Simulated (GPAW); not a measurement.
# zinc-blende (ZnS)₁₋ₓ(ZnSe)ₓ at x = 0.125: the Zn K absorption edge, part 2 of 3

What does the Zn K edge look like in zinc-blende (ZnS)₁₋ₓ(ZnSe)ₓ at x = 0.125?

GPAW 26.7.0; X-ray absorption from dipole matrix elements to empty bands, plane-wave PAW PBE.

So far. Step 3 (Ground state of the crystal): The mesh shows a gap of 1.91 eV. The excited electron is kept all the same, so that all members of the series, with or without a gap, are treated alike.

**5. Spectrum with XCH, Zn atom 1**

The holes are 7.7 Å apart. In GPAW the data set carries the hole's charge, so charge=0 means a charged cell and charge=-1 a neutral one. The excited electron is kept in the cell, where it fills the lowest empty states and screens the hole. After the field has converged, empty bands are computed with the density fixed and the dipole matrix elements are summed.

The absorber has 3 S at 2.34 Å and 1 Se at 2.42 Å (distorted tetrahedral).

File xas.py:

```python
import numpy as np
from ase import Atoms
from ase.parallel import parprint, paropen
from gpaw import GPAW, PW, FermiDirac, Mixer, MixerDif, setup_paths
from gpaw.test import gen
setup_paths.insert(0, '.')
gen('Zn', name='fch1s', xcname='PBE', corehole=(1, 0, 1), write_xml=True)
from gpaw.mpi import world
world.barrier()

atoms = Atoms('ZnSZnSeZnSZnSZnSZnSZnSZnS',
    cell=[[0, 5.44225, 5.44225],
     [5.44225, 0, 5.44225],
     [5.44225, 5.44225, 0]],
    scaled_positions=[[0.9969105, 0.9988528, 0.009812],
     [0.1252951, 0.1273024, 0.1249167],
     [0.995408, 0.9958786, 0.4963743],
     [0.124329, 0.1253034, 0.6244964],
     [0.9981478, 0.5023847, 0.0010741],
     [0.1251178, 0.6264317, 0.1242564],
     [0.9970642, 0.5112036, 0.4961224],
     [0.1254378, 0.6243787, 0.6261396],
     [0.5000916, 0.999436, 0.0023707],
     [0.6246824, 0.1254278, 0.1260725],
     [0.5097311, 0.9963209, 0.4981742],
     [0.6238052, 0.1248006, 0.6273897],
     [0.4997703, 0.4999243, 0.999531],
     [0.6239585, 0.6252171, 0.125259],
     [0.5006751, 0.4996284, 0.4995324],
     [0.6251058, 0.6243668, 0.6249909]],
    pbc=True)
atoms.calc = calc = GPAW(legacy_gpaw=True, mode=PW(400, force_complex_dtype=True), xc='PBE', setups={0: 'fch1s'},
    kpts={'size': (3, 3, 3), 'gamma': True}, occupations=FermiDirac(0.04),
    charge=-1, mixer=Mixer(0.1, 5, 50), maxiter=150,
    convergence={'density': 0.0001, 'eigenstates': 1e-6}, txt='scf.txt')
energy = atoms.get_potential_energy() + calc.get_reference_energy()
ef = calc.get_fermi_level()
out = dict(energy=energy, fermi=ef, forces=atoms.get_forces().tolist())
parprint(f'all-electron energy {energy:.4f} eV, Fermi level {ef:.4f} eV')
ev = np.array([[calc.get_eigenvalues(k, s) for k in range(len(calc.get_ibz_k_points()))] for s in range(calc.get_number_of_spins())])
out['homo'], out['lumo'], out['counts'] = ev[ev < ef].max(), ev[ev > ef].min(), sorted(set((ev < ef).sum((0, 2)).tolist()))
out['filled'] = (ev[:, 0] < ef).sum(1).tolist()

from ase.units import Ha
from gpaw.xas import dipole_matrix_elements
nb = int(calc.get_number_of_electrons() / 2) + 165
top, nb = nb, nb + 8 + nb // 12
nscf = calc.fixed_density(kpts={'size': (4, 4, 4), 'gamma': True}, nbands=nb,
    convergence={'bands': top, 'eigenstates': 5e-3}, maxiter=60, txt='nscf.txt')
cell = atoms.cell.array
ops = [cell.T @ U.T @ np.linalg.inv(cell.T) for U in nscf.wfs.kd.symmetry.op_scc]
filled = [72]  # bands filled in the ground state, by spin
E = np.arange(-6, 30, 0.1)
fwhm = np.interp(E, [4, 25], [1.67, 3.5])
Y, X, zero, highest = 0, 0, 1e9, 1e9
for spin in range(nscf.get_number_of_spins()):
    wfs = nscf.wfs
    mine = wfs.bd.get_slice()  # this rank's bands
    A = dipole_matrix_elements(wfs.setups[0])
    eps = np.zeros((wfs.kd.nibzkpts, nb))
    d = np.zeros((3, A.shape[1], wfs.kd.nibzkpts, nb), complex)
    for kpt in wfs.kpt_u:
        if kpt.s == spin and 0 in kpt.P_ani:
            eps[kpt.k, mine] = kpt.eps_n * Ha
            d[:, :, kpt.k, mine] = (kpt.weight * wfs.nspins / 2) ** 0.5 * np.inner(A, kpt.P_ani[0])
    world.sum(eps)
    world.sum(d)
    T = np.einsum('amkn,bmkn->abkn', d, d.conj()).real
    T = sum(np.einsum('ai,ijkn,bj->abkn', R, T, R) for R in ops) / len(ops)
    empty = np.ones_like(eps, bool) & (np.arange(nb) >= filled[spin])
    zero, highest = min(zero, eps[empty].min()), min(highest, eps[:, top - 1].min())
    lines = [(eps, T, empty)] if spin == 0 else lines + [(eps, T, empty)]
for eps, T, empty in lines:
    f = np.einsum('aakn->akn', T).reshape(3, -1)
    x = eps.ravel() - zero
    w = np.interp(x, E, fwhm) / 2.35482
    g = np.exp(-0.5 * ((E[:, None] - x) / w) ** 2) / (w * (2 * np.pi) ** 0.5)
    Y = Y + (f * empty.ravel()) @ g.T
    X = X + (f * ~empty.ravel()) @ g.T
out.update(E=E.round(2).tolist(), xas=Y.tolist(), xes=X.tolist(), zero=zero, valid=highest - zero, nk=len(eps), nb=nb)
for i in range(0, len(E), 10):
    parprint(f'{E[i]:7.2f}', *(f'{v:10.3e}' for v in Y[:, i]))
import json
with paropen('out.json', 'w') as f:
    json.dump(out, f)
```

Run with:

```
$ OMP_NUM_THREADS=1 mpirun -n 4 gpaw python xas.py
```

Numbers of over 12 decimals in the logs are rounded to 6 here.

The program printed:

```text
Input parameters:
  charge: -1
  convergence: {density: 0.0001,
                eigenstates: 1e-06}
  kpts: {gamma: True,
         size: (3, 3, 3)}
  maxiter: 150
  mixer: {backend: pulay,
          beta: 0.1,
          method: separate,
          nmaxold: 5,
          weight: 50}
  mode: {ecut: 400.0,
         force_complex_dtype: True,
         name: pw}
  occupations: {fixmagmom: False,
                name: fermi-dirac,
                width: 0.04}
  setups: {0: fch1s}
  xc: PBE

Initialize ...

[... PAW data sets ...]

Reference energy: -523298.711998  # eV

Spin-paired calculation

[... convergence settings ...]
Symmetries present (total): 1
  [... symmetry matrices ...]

27 k-points: 3 x 3 x 3 Monkhorst-Pack grid
14 k-points in the irreducible part of the Brillouin zone
       k-points in crystal coordinates                weights
   0:     0.00000000    0.00000000    0.00000000          1/27
   1:     0.00000000    0.00000000    0.33333333          2/27
   2:     0.00000000    0.33333333   -0.33333333          2/27
   3:     0.00000000    0.33333333    0.00000000          2/27
   4:     0.00000000    0.33333333    0.33333333          2/27
   5:     0.33333333   -0.33333333   -0.33333333          2/27
   6:     0.33333333   -0.33333333    0.00000000          2/27
   7:     0.33333333   -0.33333333    0.33333333          2/27
   8:     0.33333333    0.00000000   -0.33333333          2/27
   9:     0.33333333    0.00000000    0.00000000          2/27
          ...
  13:     0.33333333    0.33333333    0.33333333          2/27

Wave functions: Plane wave expansion
  Cutoff energy: 400.000 eV
  Number of coefficients (min, max): 5840, 5961
  Pulay-stress correction: 0.000000 eV/Ang^3 (de/decut=0.000000)
  Using FFTW library
  Wavefunction extrapolation:
    Improved wavefunction reuse through dual PAW basis

Occupation numbers: Fermi-Dirac:
  width: 0.0400  # eV

Eigensolver
   Davidson(niter=2)

Densities:
  Coarse grid: 36*36*36 grid
  Fine grid: 72*72*72 grid
  Total Charge: 0.000000

Density mixing:
  Method: separate
  Backend: pulay
  Linear mixing parameter: 0.1
  old densities: 5
  Width of damping distribution: 1.1
  Damping of long wavelength oscillations: 50

[... Hamiltonian set-up ...]
Number of atoms: 16
Number of atomic orbitals: 104
Number of bands in calculation: 91
Number of valence electrons: 145
Bands to converge: occupied

... initialized

Initializing position-dependent things.

Density initialized from atomic densities
Creating initial wave functions:
  91 bands from LCAO basis set

                             Zn

                    Zn
                      Zn

             Zn            Zn
                        S
                  Zn         Zn
                S   Zn
                  S

         S             S

              S
                Se

       S

Atomic positions and initial magnetic moments

Positions:
   0 Zn     5.489406    5.478836   10.861443    ( 0.0000,  0.0000,  0.0000)
   1 S      1.372639    1.361715    1.374699    ( 0.0000,  0.0000,  0.0000)
   2 Zn     8.121213    8.118652   10.837079    ( 0.0000,  0.0000,  0.0000)
   3 Se     4.080598    4.075295    1.358562    ( 0.0000,  0.0000,  0.0000)
   4 Zn     2.739949    5.438015    8.166273    ( 0.0000,  0.0000,  0.0000)
   5 S      4.085432    1.357157    4.090120    ( 0.0000,  0.0000,  0.0000)
   6 Zn     5.482120    8.126295    8.208370    ( 0.0000,  0.0000,  0.0000)
[...]
13 S      4.084279    4.077429    6.798326    ( 0.0000,  0.0000,  0.0000)
  14 Zn     5.437683    5.443379    5.443902    ( 0.0000,  0.0000,  0.0000)
  15 S      6.799317    6.803339    6.799942    ( 0.0000,  0.0000,  0.0000)

Unit cell:
           periodic     x           y           z      points  spacing
  1. axis:    yes    0.000000    5.442250    5.442250    36     0.1746
  2. axis:    yes    5.442250    0.000000    5.442250    36     0.1746
  3. axis:    yes    5.442250    5.442250    0.000000    36     0.1746

  Lengths:   7.696504   7.696504   7.696504
  Angles:   60.000000  60.000000  60.000000

Effective grid spacing dv^(1/3) = 0.1905

iter:   1   -63.573620
iter:   2   -62.246554   -0.29  -1.18
iter:   3   -60.098092   -0.88  -1.26
iter:   4   -60.104651   -1.63  -1.54
iter:   5   -60.062431c  -2.07  -1.57
iter:   6   -60.045945c  -2.55  -1.98
iter:   7   -60.035350c  -3.18  -2.16
iter:   8   -60.033151c  -4.02  -2.90
iter:   9   -60.032440c  -3.71  -2.95
iter:  10   -60.031735c  -4.79  -3.30
iter:  11   -60.031691c  -5.36  -3.43
iter:  12   -60.031846c  -5.48  -3.44
iter:  13   -60.031711c  -5.15  -3.64
iter:  14   -60.031712c  -6.10c -3.98
iter:  15   -60.031712c  -6.30c -4.07c

Converged after 15 iterations.

Dipole moment: (-24.964823, -24.712324, -22.241845) |e|*Ang

Energy contributions relative to reference atoms: (reference = -523298.711998)

Kinetic:       +114.186889
Potential:      -98.791852
External:        +0.000000
XC:             -75.570468
Entropy (-ST):   -0.017442
Local:           +0.152440
SIC:             +0.000000
--------------------------
Free energy:    -60.040433
Extrapolated:   -60.031712

Showing only first 2 kpts
 Kpt  Band  Eigenvalues  Occupancy
  0    70      3.76159    2.00000
  0    71      3.76219    2.00000
  0    72      5.41127    2.00000
  0    73      6.35063    1.99999

  1    70      3.55910    2.00000
  1    71      3.56010    2.00000
  1    72      6.30185    2.00000
[...]
Fermi level: 6.86013

No gap
No difference between direct/indirect transitions

Forces in eV/Ang:
  0 Zn    0.07561    0.08419   -0.09036
  1 S     0.19091    0.19299    0.23281
  2 Zn   -0.01879   -0.01878   -0.17091
  3 Se   -0.22107   -0.23163    0.22441
  4 Zn   -0.03201   -0.11920    0.00392
  5 S    -0.23459    0.19790   -0.19203
  6 Zn    0.18045   -0.03504    0.02562
[...]
13 S    -0.00367    0.00790   -0.00053
 14 Zn    0.00920   -0.00462   -0.01201
 15 S     0.01585    0.00488   -0.01841
Scalar-relativistic atomic PBE calculation for Zn (Zinc, Z=30)
Core hole in 1s state (1s occupation: 1.0)
600 radial gridpoints.
|------------------------------------------------|
|------------------------------------------------|
[... the atom generator's iteration count ...]

Energy contributions:
-------------------------
Kinetic:    +1457.970091
XC:           -62.631801
Potential:  -2834.535616
-------------------------
Total:      -1439.197326

state      eigenvalue         ekin         rmax
-----------------------------------------------
1s^1.0 :  -363.089361   458.784609        0.033
2s^2.0 :   -45.681210    90.109297        0.185
2p^6.0 :   -40.586365    89.039872        0.147
3s^2.0 :    -5.602745    20.202422        0.571
3p^6.0 :    -3.926114    18.237897        0.568
3d^10.0:    -1.022506    13.067112        0.532
4s^2.0 :    -0.591866     2.112153        1.874
4p^0.0 :    -0.335189     1.283448        2.317
-----------------------------------------------
(units: Bohr and Hartree)

Generating PAW setup
Kinetic energy of the core from tauc = 1335.832873827092
Cutoffs:
rc(s)=2.430
rc(p)=2.400
rc(d)=2.230
rc(vbar)=2.260
rc(comp)=2.200
rc(nct)=2.430

Kinetic energy of the core states: 1323.074664
Charge: 1.0
Core electrons: 17.0
Valence electrons: 12.0
Pseudo-core charge: 0.062099
Shape function alpha=2.066
Pseudo-electron charge 3.417638
state    eigenvalue         norm
--------------------------------
4s(2) :    -0.591866     1.201133
*s    :     0.408134
4p(0) :    -0.335189     1.021145
*p    :     0.664811
3d(10):    -1.022506     0.095327
*d    :    -0.022506
--------------------------------

Diagonalizing with gridspacing h=0.050

state   all-electron     PAW
-------------------------------
4s:      -0.591866    -0.592148
4p:      -0.335189    -0.335391
3d:      -1.022506    -1.022962
*f:                   -0.019081
-------------------------------
all-electron energy -523358.7437 eV, Fermi level 6.8601 eV
[...]
27.00  1.643e-07  1.645e-07  1.643e-07
  28.00  1.717e-07  1.719e-07  1.719e-07
  29.00  1.682e-07  1.685e-07  1.688e-07
```

It took 3.1 min on 4 MPI ranks of AMD EPYC 9R14 (Zen 4), shared host; peak memory 0.76 GiB.

The Zn K spectrum, Zn atom 1, excited-electron core hole (neutral cell) (energy from the bottom of the conduction band, which holds the excited electron; intensity scaled to a mean of 1 over the first 20 eV):

| E (eV) | intensity |
| --- | --- |
| -2.0 | 0.00 |
| -1.0 | 0.00 |
| 0.0 | 0.03 |
| 1.0 | 0.22 |
| 2.0 | 0.71 |
| 3.0 | 1.12 |
| 4.0 | 1.66 |
| 5.0 | 2.01 |
| 6.0 | 1.31 |
| 7.0 | 0.80 |
| 8.0 | 0.90 |
| 9.0 | 0.98 |
| 10.0 | 0.87 |
| 11.0 | 0.93 |
| 12.0 | 1.04 |
| 13.0 | 1.04 |
| 14.0 | 1.01 |
| 15.0 | 1.01 |
| 16.0 | 1.00 |
| 17.0 | 0.98 |
| 18.0 | 0.96 |
| 19.0 | 0.91 |
| 20.0 | 0.82 |
| 21.0 | 0.75 |
| 22.0 | 0.76 |
| 23.0 | 0.82 |
| 24.0 | 0.84 |
| 25.0 | 0.85 |
| 26.0 | 0.90 |
| 27.0 | 0.98 |

Main maxima below 27 eV (height): 4.8 eV (2.03), 8.8 eV (0.99) and 12.4 eV (1.05). A K edge sees empty p states on the absorber.

The total-energy difference is 9692.79 eV. One term is added: -30.96 eV, since the hole is spin-paired here and a spin-polarised one costs that much less in the free atom (computed apart). The photon energy is then 9661.83 eV. The tabulated edge of the element is 9659 eV. The functional leaves an error of a few eV in such absolute values.

**6. Cell without a hole, the energy reference**

The absorbing element, whose data set is made anew, changes for the next run, so it gets a reference energy of its own.

File scf.py:

```python
import numpy as np
from ase import Atoms
from ase.parallel import parprint, paropen
from gpaw import GPAW, PW, FermiDirac, Mixer, MixerDif, setup_paths
from gpaw.test import gen
setup_paths.insert(0, '.')
gen('S', name='nch1s', xcname='PBE', corehole=(1, 0, 0), write_xml=True)
from gpaw.mpi import world
world.barrier()

atoms = Atoms('ZnSZnSeZnSZnSZnSZnSZnSZnS',
    cell=[[0, 5.44225, 5.44225],
     [5.44225, 0, 5.44225],
     [5.44225, 5.44225, 0]],
    scaled_positions=[[0.9969105, 0.9988528, 0.009812],
     [0.1252951, 0.1273024, 0.1249167],
     [0.995408, 0.9958786, 0.4963743],
     [0.124329, 0.1253034, 0.6244964],
     [0.9981478, 0.5023847, 0.0010741],
     [0.1251178, 0.6264317, 0.1242564],
     [0.9970642, 0.5112036, 0.4961224],
     [0.1254378, 0.6243787, 0.6261396],
     [0.5000916, 0.999436, 0.0023707],
     [0.6246824, 0.1254278, 0.1260725],
     [0.5097311, 0.9963209, 0.4981742],
     [0.6238052, 0.1248006, 0.6273897],
     [0.4997703, 0.4999243, 0.999531],
     [0.6239585, 0.6252171, 0.125259],
     [0.5006751, 0.4996284, 0.4995324],
     [0.6251058, 0.6243668, 0.6249909]],
    pbc=True)
atoms.calc = calc = GPAW(legacy_gpaw=True, mode=PW(400, force_complex_dtype=True), xc='PBE', setups={1: 'nch1s'},
    kpts={'size': (3, 3, 3), 'gamma': True}, occupations=FermiDirac(0.02),
    charge=0, mixer=Mixer(0.1, 5, 50), maxiter=150,
    convergence={'density': 0.0001, 'eigenstates': 1e-6}, txt='scf.txt')
energy = atoms.get_potential_energy() + calc.get_reference_energy()
ef = calc.get_fermi_level()
out = dict(energy=energy, fermi=ef, forces=atoms.get_forces().tolist())
parprint(f'all-electron energy {energy:.4f} eV, Fermi level {ef:.4f} eV')
ev = np.array([[calc.get_eigenvalues(k, s) for k in range(len(calc.get_ibz_k_points()))] for s in range(calc.get_number_of_spins())])
out['homo'], out['lumo'], out['counts'] = ev[ev < ef].max(), ev[ev > ef].min(), sorted(set((ev < ef).sum((0, 2)).tolist()))
out['filled'] = (ev[:, 0] < ef).sum(1).tolist()
import json
with paropen('out.json', 'w') as f:
    json.dump(out, f)
```

Run with:

```
$ OMP_NUM_THREADS=1 mpirun -n 4 gpaw python scf.py
```

The program printed:

```text
Input parameters:
  convergence: {density: 0.0001,
                eigenstates: 1e-06}
  kpts: {gamma: True,
         size: (3, 3, 3)}
  maxiter: 150
  mixer: {backend: pulay,
          beta: 0.1,
          method: separate,
          nmaxold: 5,
          weight: 50}
  mode: {ecut: 400.0,
         force_complex_dtype: True,
         name: pw}
  occupations: {fixmagmom: False,
                name: fermi-dirac,
[...]
3s(2) :    -0.634076     1.192540
*s    :     0.365924
3p(4) :    -0.257545     0.999977
*p    :     0.742455
*d    :     0.000000
--------------------------------

Diagonalizing with gridspacing h=0.050

state   all-electron     PAW
-------------------------------
3s:      -0.634076    -0.634693
3p:      -0.257545    -0.257957
*d:                    0.042231
*f:                    0.074234
-------------------------------
all-electron energy -533051.5342 eV, Fermi level 4.3705 eV
[key lines of the parts left out:]
Converged after 16 iterations.
Dipole moment: (-24.767179, -24.548560, -22.216635) |e|*Ang
Free energy:    -54.049302
Fermi level: 4.37045
```

Run time: 41 s. Hardware: 4 MPI ranks; peak memory 0.35 GiB; 2.7 min of CPU time.

Reference energy: -533051.534 eV with the cores included.

[end of part 2 of 3]

[Banner, clock and machine lines of the logs are left out without a mark of their own.]

[Logs are printed without paths, hosts, clocks, repeated set-up lines and the standing remarks that a program may print on its own settings, such as how far it seeks lower states.]

[Hosts, paths, dates, database ids (printed as entryN), source tags and the programs' standing remarks are cut or masked in the printed files.]

[Lists of maxima count a maximum above −3 eV only where it reaches 4 % of the highest in the window and stands out from its surroundings by 2 % of it (1.5 % where it reaches 55 %); shoulders and weaker maxima are passed over, and of the rest the first, up to two pre-edge ones and the few strongest are named.]
